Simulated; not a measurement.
# 1T-SnSeTe bilayer (like faces together) in a perpendicular field, part 2 of 4

Wanted: the out-of-plane response of the 1T-SnSeTe bilayer (like faces together). A positive field points along +c.

Plane-wave DFT, PBEsol-D3(BJ), built-in PAW (the session's first sound run).

So far. Step 2 (Relaxation): The lattice constant a goes from 3.827 to 3.899 Å.

## 3. Atoms held, field 0

A sawtooth potential applies the field, turning back in the middle of the vacuum. With the dipole correction the typed value is the field outside the slab. The induced dipole is small, so the SCF threshold is tight.

The cell differs from the one that the last finished run ended in (c 47.441 → 27.178 Å).

Input file input.yaml:

```yaml
crystal:
  lattice:
    - [3.8994624753, 0.0, 0.0]
    - [-1.9497312376, 3.3770335647, 0.0]
    - [0.0, 0.0, 27.1777316105]
  atoms:
    - { symbol: Te, position: [0.6666666667, 0.3333333333, 0.3311534652] }
    - { symbol: Sn, position: [0.0, 0.0, 0.3982203381] }
    - { symbol: Se, position: [0.3333333333, 0.6666666667, 0.4555525758] }
    - { symbol: Te, position: [0.0, 0.0, 0.6688465348] }
    - { symbol: Sn, position: [0.3333333333, 0.6666666667, 0.6017553392] }
    - { symbol: Se, position: [0.6666666667, 0.3333333333, 0.5436200973] }
kpoints:
  mp_grid: { grid: [12, 12, 1] }
  band_path:
    path: [[0, 0, 0], [0.5, 0, 0], [0.33333333, 0.33333333, 0], [0, 0, 0]]
    npoints: 16
hamiltonian:
  xc: pbesol
  dispersion: d3bj
scf:
  occupations: { method: fermi_dirac, width: 0.02585 }
  convergence: { dr2_threshold: 1.0e-10 }
efield:
  axis: 3
  dipole_correction: true
  ramp_position: 0.97
  ramp_width: 0.06
  amplitude: 0
output:
  dos: { projected: true, e_range: [-6, 5] }
  bader: true
  write_potential: true
  write_density: true
  volumetric_format: npy
  elf: true
```

Started as:

```sh
dft run input.yaml --threads 8 --pin off --max-ram 12288MiB --backend cpu --events-out ev --progress --plain --runs-dir out
```

Numbers of over 12 decimals in the logs are rounded to 6 here.

The program printed:

```text
[...]
Crystal: 6 atoms, lattice volume = 357.893 Å³
Basis set: ecut = 420 eV, 7075 PW (Γ)
Bands: 56, of which v1, the nominal top of the filled ones, is band 46 counted from 1 (45 counted from 0)
Symmetry: 6 space group operations
[...]
k-points: 19 of 144 (time reversal used)
[...]
SCF iter   1: F=—  HF=-36553.854487 eV  |F-HF|=—  |Δ(HF+E_count)|=         —  Δρ=3.19e-3  dr2=3.73e-1  ethr=1.77e-3  p=0.002 e·Å  D=9.41e-4 V/Å  ΔV_dip=-0.03 eV  dr2_dipole=1.33e-3  V_vac-E_F(+/−)=4.78/4.80 eV  ⟨swp⟩=9.4  Hψ=4725  notcnv=0  defer=10
efield: sawtooth ramp at fractional position 0.9700 (set: `efield.ramp_position`, or a place that a band, a saddle search or an elastic batch's reference lends), width 0.0600; the density the first Hamiltonian is built on has a dipole p = 0.002 e·Å; the dipole correction subtracts the counter field D = 9.41e-4 V/Å, which shifts the + side's vacuum level by -0.03 eV against the − side's; the planar-averaged density in the ramp window peaks in size at 8.1e-6 e/Å³
[...]
SCF iter   2: F=—  HF=-36553.860649 eV  |F-HF|=—  |Δ(HF+E_count)|=   6.16e-3  Δρ=3.06e-3  dr2=4.89e-1  ethr=4.06e-4  p=-0.002 e·Å  D=-9.10e-4 V/Å  ΔV_dip=0.02 eV  dr2_dipole=3.51e-4  V_vac-E_F(+/−)=5.19/5.16 eV  ⟨swp⟩=3.6  Hψ=1552  notcnv=0  defer=45
[...]
SCF iter  10: F=-36553.818996 eV  HF=-36553.818996 eV  |F-HF|=1.46e-11  |Δ(HF+E_count)|=  7.06e-10  Δρ=9.16e-8  dr2=2.87e-11  ethr=1.00e-12  p=-0.000 e·Å  D=-2.36e-4 V/Å  ΔV_dip=0.01 eV  dr2_dipole=1.41e-12  V_vac-E_F(+/−)=4.88/4.87 eV  ⟨swp⟩=13.0  Hψ=3974  notcnv=0
SCF 1 converged in 10 iterations: F = -36553.818996 eV  dr2 = 2.87e-11
[...]
NSCF: frozen V_eff on 49 k-points
efield: sawtooth ramp at fractional position 0.9700 (kept from the solve that this one continues, or follows in the run), width 0.0600; the density the first Hamiltonian is built on has a dipole p = -0.000 e·Å; the dipole correction subtracts the counter field D = -2.36e-4 V/Å, which shifts the + side's vacuum level by +0.01 eV against the − side's; the planar-averaged density in the ramp window peaks in size at 8.0e-6 e/Å³
WARN: The output density's exchange-correlation potential varies sharply where the density is thin. Do not read a vacuum level from v_tot or v_xc, or from such a field of the output density. On a cell that repeats whose density bears no net charge and no dipole along the vacuum's axis use v_es (v_loc + v_h of the components); under efield.dipole_correction with no amplitude use v_es + v_field, which holds any externa [...]
SCF converged after 10 iterations
Free energy (F): -36553.818996 eV
[...]
Internal energy: -36553.814364 eV  (E = F + TS)
E sigma→0 (E₀):  -36553.816680 eV
Entropy (-TS):   -0.004633 eV (-0.772 meV/atom)
Fermi energy:    1.699754 eV
Dipole field:    D = -0.000235 V/Å  (p = -0.000465 e·Å, saw-weighted, corrected)
Work function:   Φ+ = 4.8762 eV   Φ− = 4.8698 eV
Levels:          The Fermi level and band energies are counted from a zero that moves with the ramp; work functions are not
[...]
--- Band table (eV; the first three rows and the last of 19) ---
  k-point 0: bands = [... 42 lower, 1.7507, 1.7507, 1.7802, 1.7802, 2.0831, 3.5347, 4.3203, 4.5069, ... 6 higher]
  k-point 1: bands = [... 42 lower, 1.1629, 1.1878, 1.6699, 1.7371, 2.6655, 3.4134, 4.7247, 4.7788, ... 6 higher]
  k-point 2: bands = [... 42 lower, 0.1523, 0.9919, 1.4582, 1.6231, 2.8701, 3.1922, 4.5845, 5.0585, ... 6 higher]
  k-point 18: bands = [... 42 lower, -0.4387, -0.1321, 0.1735, 0.7252, 2.3392, 2.4967, 5.1900, 5.4682, ... 6 higher]
--- Bader charges: 6 sites ---
  site symbol  charge [e]  shift [e]
     0     Te     -0.3957     0.0001
     1     Sn      0.9569     0.0008
     2     Se     -0.5588     0.0007
     3     Te     -0.3941     0.0001
     4     Sn      0.9486     0.0007
     5     Se     -0.5569     0.0006
  estimated error of the sums over rays = 4.3e-4 e
```

Run time: 31 s. Hardware: 8 threads of Arm Neoverse N1, shared host; peak memory 1.6 GiB; 3.9 min of CPU time.

This step gave:

- energy at zero smearing: -36553.8167 eV
- work function, upper face: 4.876 eV
- dipole along the normal: -4.65e-4 e·Å

Running mean over a fixed 2.7 Å (it still follows the layers) of the planar mean; the ramp of the sawtooth is left out. Electron's electrostatic potential energy less the Fermi level against z:

z (Å), electron's electrostatic potential energy less the Fermi level (eV) and a bar from the least value:
```
      3.5       4.87 ##############################
      4.0       4.87 ##############################
      4.5       4.87 ##############################
      5.0       4.87 ##############################
      5.5       4.85 ##############################
      6.0       4.80 ##############################
      6.5       4.59 #############################
      7.0       3.78 ##########################
      7.5       2.71 ######################
      8.0       1.87 ###################
      8.5       0.43 #############
      9.0      -1.01 ########
      9.5      -1.78 #####
     10.0      -1.98 ####
     10.5      -2.90 #
     11.0      -3.18 
     11.5      -2.91 #
     12.0      -2.33 ###
     12.5      -1.52 ######
     13.0      -0.77 #########
     13.5      -0.45 ##########
     14.0      -0.58 ##########
     14.5      -1.19 #######
     15.0      -2.05 ####
     15.5      -2.70 ##
     16.0      -3.05 
     16.5      -3.06 
     17.0      -2.22 ####
     17.5      -1.79 #####
     18.0      -1.40 #######
     18.5      -0.09 ############
     19.0       1.42 #################
     19.5       2.46 #####################
     20.0       3.36 ########################
     20.5       4.41 ############################
     21.0       4.76 ##############################
     21.5       4.85 ##############################
     22.0       4.87 ##############################
     22.5       4.87 ##############################
     23.0       4.88 ##############################
     23.5       4.88 ##############################
     24.0       4.88 ##############################
```

The density of states has structure finer than the step of the table below, so its rows give means over 0.25 eV, whole bins alone (the curve runs from -6 to 1.99 eV). Peaks (eV: height): -4.920: 8.19, -3.520: 6.68, -1.700: 12.0, -1.420: 7.53, -1.120: 6.14, -0.980: 11.5, 0.620: 8.54.

The density of states by energy, zero at the Fermi level; means over each step:

```tsv
energy (eV)	density of states (states/eV a cell)
-5.50	0
-5.25	1.03
-5.00	3.68
-4.75	3.60
-4.50	1.98
-4.25	1.75
-4.00	3.03
-3.75	3.40
-3.50	4.79
-3.25	4.54
-3.00	5.11
-2.75	4.77
-2.50	3.30
-2.25	3.71
-2.00	3.14
-1.75	6.78
-1.50	5.39
-1.25	4.68
-1.00	5.00
-0.75	4.04
-0.50	2.93
-0.25	2.53
0.00	1.87
0.25	1.39
0.50	3.06
0.75	3.83
1.00	2.84
1.25	2.02
1.50	1.05
1.75	0.342
```

Projected DOS per atom over height of the atomic layer and energy from the Fermi level. Layers: Te Sn Se Se Sn Te from below.

Ten even steps from '0' (0.00 states/eV) to '9' (1.43 states/eV), each cell a mean:
```
000000
111111
232222
544444
212222
301113
502205
805507
816719
917619
926729
414515
425524
547745
546644
436534
224422
112311
335532
223322
000000
000000
```
Columns: height of the atomic layer (Å) from 9 to 18.2 (not evenly spaced); rows upwards: energy from the Fermi level (eV) from -5.96 to 1.96.

The electronic bands at the labelled points (eV, zero at the Fermi level):

```tsv
point	band 43	band 44	band 45	band 46	band 47	band 48	band 49	band 50
Γ	0.05	0.05	0.08	0.08	0.38	1.83	2.62	2.81
halfway	-1.90	-0.82	-0.51	-0.23	0.64	1.07	3.07	3.44
M	-1.76	-1.39	-0.96	-0.54	-0.32	0.16	3.01	3.05
halfway	-1.98	-1.64	-1.40	-1.01	0.59	0.60	3.54	3.79
K	-2.14	-1.83	-1.53	-0.97	0.64	0.80	3.49	3.77
halfway	-1.77	-1.43	-1.19	-0.38	1.03	1.45	3.52	3.58
Γ	0.05	0.05	0.08	0.08	0.38	1.83	2.62	2.81
```

Valence density in the ca plane at fractional y = 0.000, with atoms of Sn and Te within 0.2 Å of it. It is the smooth field of the valence electrons, not physical close to the nuclei.

Values in units of 1e0 e/Å³, 6 rows by 16 columns, each cell a mean:
```
0.3 5.1 1.6 0.1 0.0 0.0 0.1 0.2 3.1 4.7 0.2 0.0 0.0 0.0 0.0 0.0
0.2 0.4 0.3 0.1 0.1 0.1 0.2 0.2 0.4 0.4 0.1 0.0 0.0 0.0 0.0 0.0
0.3 0.1 0.2 0.3 0.1 0.3 0.3 0.3 0.1 0.1 0.0 0.0 0.0 0.0 0.0 0.0
0.3 0.2 0.2 0.2 0.1 0.3 0.3 0.2 0.2 0.1 0.0 0.0 0.0 0.0 0.0 0.0
0.2 1.0 0.4 0.1 0.0 0.1 0.1 0.2 0.7 0.9 0.1 0.0 0.0 0.0 0.0 0.0
0.3 7.8 2.2 0.1 0.0 0.0 0.0 0.2 4.6 6.9 0.2 0.0 0.0 0.0 0.0 0.0
```
Columns run along c (16.0 Å, from fractional 0.34 to 0.93 of the cell), rows up along a (3.9 Å). Atoms in or near the plane, at fractional coordinates: Sn at (0.40, 0.00), Te at (0.67, 0.00).

ELF in the ca plane at fractional y = 0.000, with atoms of Sn and Te within 0.2 Å of it. It is the smooth field of the valence electrons, not physical close to the nuclei.

Ten even steps from '0' (0.00) to '9' (0.75), each cell a mean:
```
00000000000000113320013320000000000266410269
00000000000112334432233331000112111257654689
00000000001356776543335664211355533347877899
00000000014788877743346887412688754334566654
00000000125899877642137898523799964333322110
00000000025799877742246888523799864334433321
00000000013578877643346776312577643346777887
00000000001234555433334443101233322357766789
00000000000001123331123321000000001267521479
00000000000000013310003310000000000266400159
```
Columns run along c (16.0 Å, from fractional 0.13 to 0.72 of the cell), rows up along a (3.9 Å). Atoms in or near the plane, at fractional coordinates: Sn at (0.40, 0.00), Te at (0.67, 0.00).

Electrostatic potential energy in the ca plane at fractional y = 0.000, with atoms of Sn and Te within 0.2 Å of it. With pseudopotentials it is smooth inside the atoms' cores, unlike the true potential.

Ten even steps from '0' (-16 eV) to '9' (7 eV), each cell a mean:
```
85069922789999999999860599607999999999999999
86202105789999999988873033048999999999999999
77642357889999988887777522579999999999999999
67877787778998877766667888899999999999999999
56888887667898766664467899999999999999999999
57888887778898777765567888999999999999999999
77766677888999888776677766789999999999999999
87510036889999998888875100168999999999999999
86127603789999999998871288227999999999999999
84179931689999999999860799806999999999999999
```
Columns run along c (16.0 Å, from fractional 0.34 to 0.93 of the cell; values clipped at the 3rd and 97th percentile), rows up along a (3.9 Å). Atoms in or near the plane, at fractional coordinates: Sn at (0.40, 0.00), Te at (0.67, 0.00).

The work function of the upper face is 4.88 eV.

## 4. Atoms held, field 0.05 V/Å

input.yaml, as its differences from that of step 3:

```diff
@@ -28,6 +28,4 @@
   ramp_width: 0.06
-  amplitude: 0
+  amplitude: 0.05
 output:
-  dos: { projected: true, e_range: [-6, 5] }
-  bader: true
   write_potential: true
@@ -35,2 +33 @@
   volumetric_format: npy
-  elf: true
```

The program printed:

```text
[...]
Crystal: 6 atoms, lattice volume = 357.893 Å³
Basis set: ecut = 420 eV, 7075 PW (Γ)
Bands: 56, of which v1, the nominal top of the filled ones, is band 46 counted from 1 (45 counted from 0)
Symmetry: 6 space group operations
[...]
k-points: 19 of 144 (time reversal used)
[...]
k-point 0: bands = [... 42 lower, 1.7500, 1.7500, 1.7810, 1.7810, 2.0823, 3.5354, 4.3192, 4.5073, ... 6 higher]
  k-point 1: bands = [... 42 lower, 1.1611, 1.1895, 1.6697, 1.7374, 2.6648, 3.4138, 4.7232, 4.7801, ... 6 higher]
  k-point 2: bands = [... 42 lower, 0.1524, 0.9916, 1.4581, 1.6231, 2.8703, 3.1916, 4.5838, 5.0593, ... 6 higher]
  k-point 18: bands = [... 42 lower, -0.4392, -0.1340, 0.1779, 0.7227, 2.3361, 2.4997, 5.1934, 5.4626, ... 6 higher]
[key lines of the parts left out:]
SCF converged after 11 iterations
Free energy (F): -36553.820043 eV
Fermi energy:    1.699949 eV
Dipole field:    D = 0.021395 V/Å  (p = 0.042316 e·Å, saw-weighted, corrected)
```

Wall time 24 s (8 threads); peak memory 1.5 GiB; 3 min of CPU time.

The dipole is 0.0423 e·Å.

## 5. Atoms held, field -0.05 V/Å

input.yaml, as its differences from that of step 4:

```diff
@@ -28,3 +28,3 @@
   ramp_width: 0.06
-  amplitude: 0.05
+  amplitude: -0.05
 output:
```

The program printed:

```text
[...]
Crystal: 6 atoms, lattice volume = 357.893 Å³
Basis set: ecut = 420 eV, 7075 PW (Γ)
Bands: 56, of which v1, the nominal top of the filled ones, is band 46 counted from 1 (45 counted from 0)
Symmetry: 6 space group operations
[...]
k-points: 19 of 144 (time reversal used)
[...]
k-point 0: bands = [... 42 lower, 1.7510, 1.7510, 1.7796, 1.7796, 2.0837, 3.5336, 4.3208, 4.5063, ... 6 higher]
  k-point 1: bands = [... 42 lower, 1.1644, 1.1860, 1.6698, 1.7368, 2.6659, 3.4128, 4.7251, 4.7776, ... 6 higher]
  k-point 2: bands = [... 42 lower, 0.1520, 0.9919, 1.4580, 1.6229, 2.8696, 3.1925, 4.5845, 5.0571, ... 6 higher]
  k-point 18: bands = [... 42 lower, -0.4385, -0.1304, 0.1689, 0.7274, 2.3421, 2.4936, 5.1862, 5.4734, ... 6 higher]
[key lines of the parts left out:]
SCF converged after 11 iterations
Free energy (F): -36553.820089 eV
Fermi energy:    1.699322 eV
Dipole field:    D = -0.021868 V/Å  (p = -0.043251 e·Å, saw-weighted, corrected)
```

It took 23 s on 8 threads; peak memory 1.5 GiB.

The dipole is -0.0433 e·Å.

## 6. Atoms held, field 0.1 V/Å

input.yaml, as its differences from that of step 5:

```diff
@@ -28,3 +28,3 @@
   ramp_width: 0.06
-  amplitude: -0.05
+  amplitude: 0.1
 output:
```

The program printed:

```text
[...]
Crystal: 6 atoms, lattice volume = 357.893 Å³
Basis set: ecut = 420 eV, 7075 PW (Γ)
Bands: 56, of which v1, the nominal top of the filled ones, is band 46 counted from 1 (45 counted from 0)
Symmetry: 6 space group operations
[...]
k-points: 19 of 144 (time reversal used)
[...]
k-point 0: bands = [... 42 lower, 1.7488, 1.7488, 1.7817, 1.7817, 2.0811, 3.5358, 4.3174, 4.5073, ... 6 higher]
  k-point 1: bands = [... 42 lower, 1.1590, 1.1910, 1.6691, 1.7375, 2.6637, 3.4139, 4.7208, 4.7814, ... 6 higher]
  k-point 2: bands = [... 42 lower, 0.1523, 0.9912, 1.4578, 1.6230, 2.8702, 3.1909, 4.5823, 5.0595, ... 6 higher]
  k-point 18: bands = [... 42 lower, -0.4399, -0.1361, 0.1821, 0.7200, 2.3327, 2.5024, 5.1965, 5.4568, ... 6 higher]
[key lines of the parts left out:]
SCF converged after 11 iterations
Free energy (F): -36553.823228 eV
Fermi energy:    1.699904 eV
Dipole field:    D = 0.043026 V/Å  (p = 0.085099 e·Å, saw-weighted, corrected)
```

The job ended after 24 s (8 threads; peak memory 1.5 GiB).

The dipole is 0.0851 e·Å.

## 7. Atoms held, field 0.2 V/Å

input.yaml, as its differences from that of step 6:

```diff
@@ -28,3 +28,3 @@
   ramp_width: 0.06
-  amplitude: 0.1
+  amplitude: 0.2
 output:
```

The program printed:

```text
[...]
Crystal: 6 atoms, lattice volume = 357.893 Å³
Basis set: ecut = 420 eV, 7075 PW (Γ)
Bands: 56, of which v1, the nominal top of the filled ones, is band 46 counted from 1 (45 counted from 0)
Symmetry: 6 space group operations
[...]
k-points: 19 of 144 (time reversal used)
[...]
k-point 0: bands = [... 42 lower, 1.7453, 1.7453, 1.7830, 1.7830, 2.0780, 3.5356, 4.3116, 4.5067, ... 6 higher]
  k-point 1: bands = [... 42 lower, 1.1539, 1.1937, 1.6669, 1.7374, 2.6607, 3.4134, 4.7127, 4.7837, ... 6 higher]
  k-point 2: bands = [... 42 lower, 0.1517, 0.9896, 1.4563, 1.6221, 2.8692, 3.1888, 4.5770, 5.0578, ... 6 higher]
  k-point 18: bands = [... 42 lower, -0.4421, -0.1410, 0.1898, 0.7141, 2.3253, 2.5072, 5.2020, 5.4444, ... 6 higher]
[key lines of the parts left out:]
SCF converged after 11 iterations
Free energy (F): -36553.836017 eV
Fermi energy:    1.699091 eV
Dipole field:    D = 0.086295 V/Å  (p = 0.170678 e·Å, saw-weighted, corrected)
```

Elapsed: 24 s, on 8 threads; peak memory 1.5 GiB.

The dipole is 0.171 e·Å.

## 8. Atoms held, field 0.3 V/Å

input.yaml, as its differences from that of step 7:

```diff
@@ -28,4 +28,6 @@
   ramp_width: 0.06
-  amplitude: 0.2
+  amplitude: 0.3
 output:
+  dos: { projected: true, e_range: [-6, 5] }
+  bader: true
   write_potential: true
@@ -33 +35,2 @@
   volumetric_format: npy
+  elf: true
```

The program printed:

```text
[...]
Crystal: 6 atoms, lattice volume = 357.893 Å³
Basis set: ecut = 420 eV, 7075 PW (Γ)
Bands: 56, of which v1, the nominal top of the filled ones, is band 46 counted from 1 (45 counted from 0)
Symmetry: 6 space group operations
[...]
k-points: 19 of 144 (time reversal used)
[...]
k-point 18: bands = [... 42 lower, -0.4451, -0.1467, 0.1967, 0.7073, 2.3170, 2.5111, 5.2063, 5.4308, ... 6 higher]
--- Bader charges: 6 sites ---
  site symbol  charge [e]  shift [e]
     0     Te     -0.4188     0.0001
     1     Sn      0.9581     0.0008
     2     Se     -0.5573     0.0007
     3     Te     -0.3711     0.0001
     4     Sn      0.9474     0.0007
     5     Se     -0.5583     0.0006
  estimated error of the sums over rays = 4.0e-4 e
[key lines of the parts left out:]
SCF converged after 11 iterations
Free energy (F): -36553.857365 eV
Fermi energy:    1.697312 eV
Dipole field:    D = 0.129578 V/Å  (p = 0.256285 e·Å, saw-weighted, corrected)
```

Run time: 33 s. Hardware: 8 threads; peak memory 1.6 GiB.

The dipole is 0.256 e·Å.

(Part 2 of 4 ends here.)

[Logs are printed without paths, hosts, clocks, repeated set-up lines and the standing remarks that a program may print on its own settings, such as how far it seeks lower states.]

[Hosts, paths, dates, database ids (printed as entryN), source tags and the programs' standing remarks are cut or masked in the printed files.]

[Maps of the electrostatic potential energy from the program leave out the sawtooth potential of an applied field or a dipole correction, so their vacuum need not be flat; planar profiles and work functions include it.]

[The density of states shown here was stored with 400 of the rows of the run's finer table, so its peaks can read low, often by over a quarter, or be missed, and its means over a window can be off by a tenth or more.]
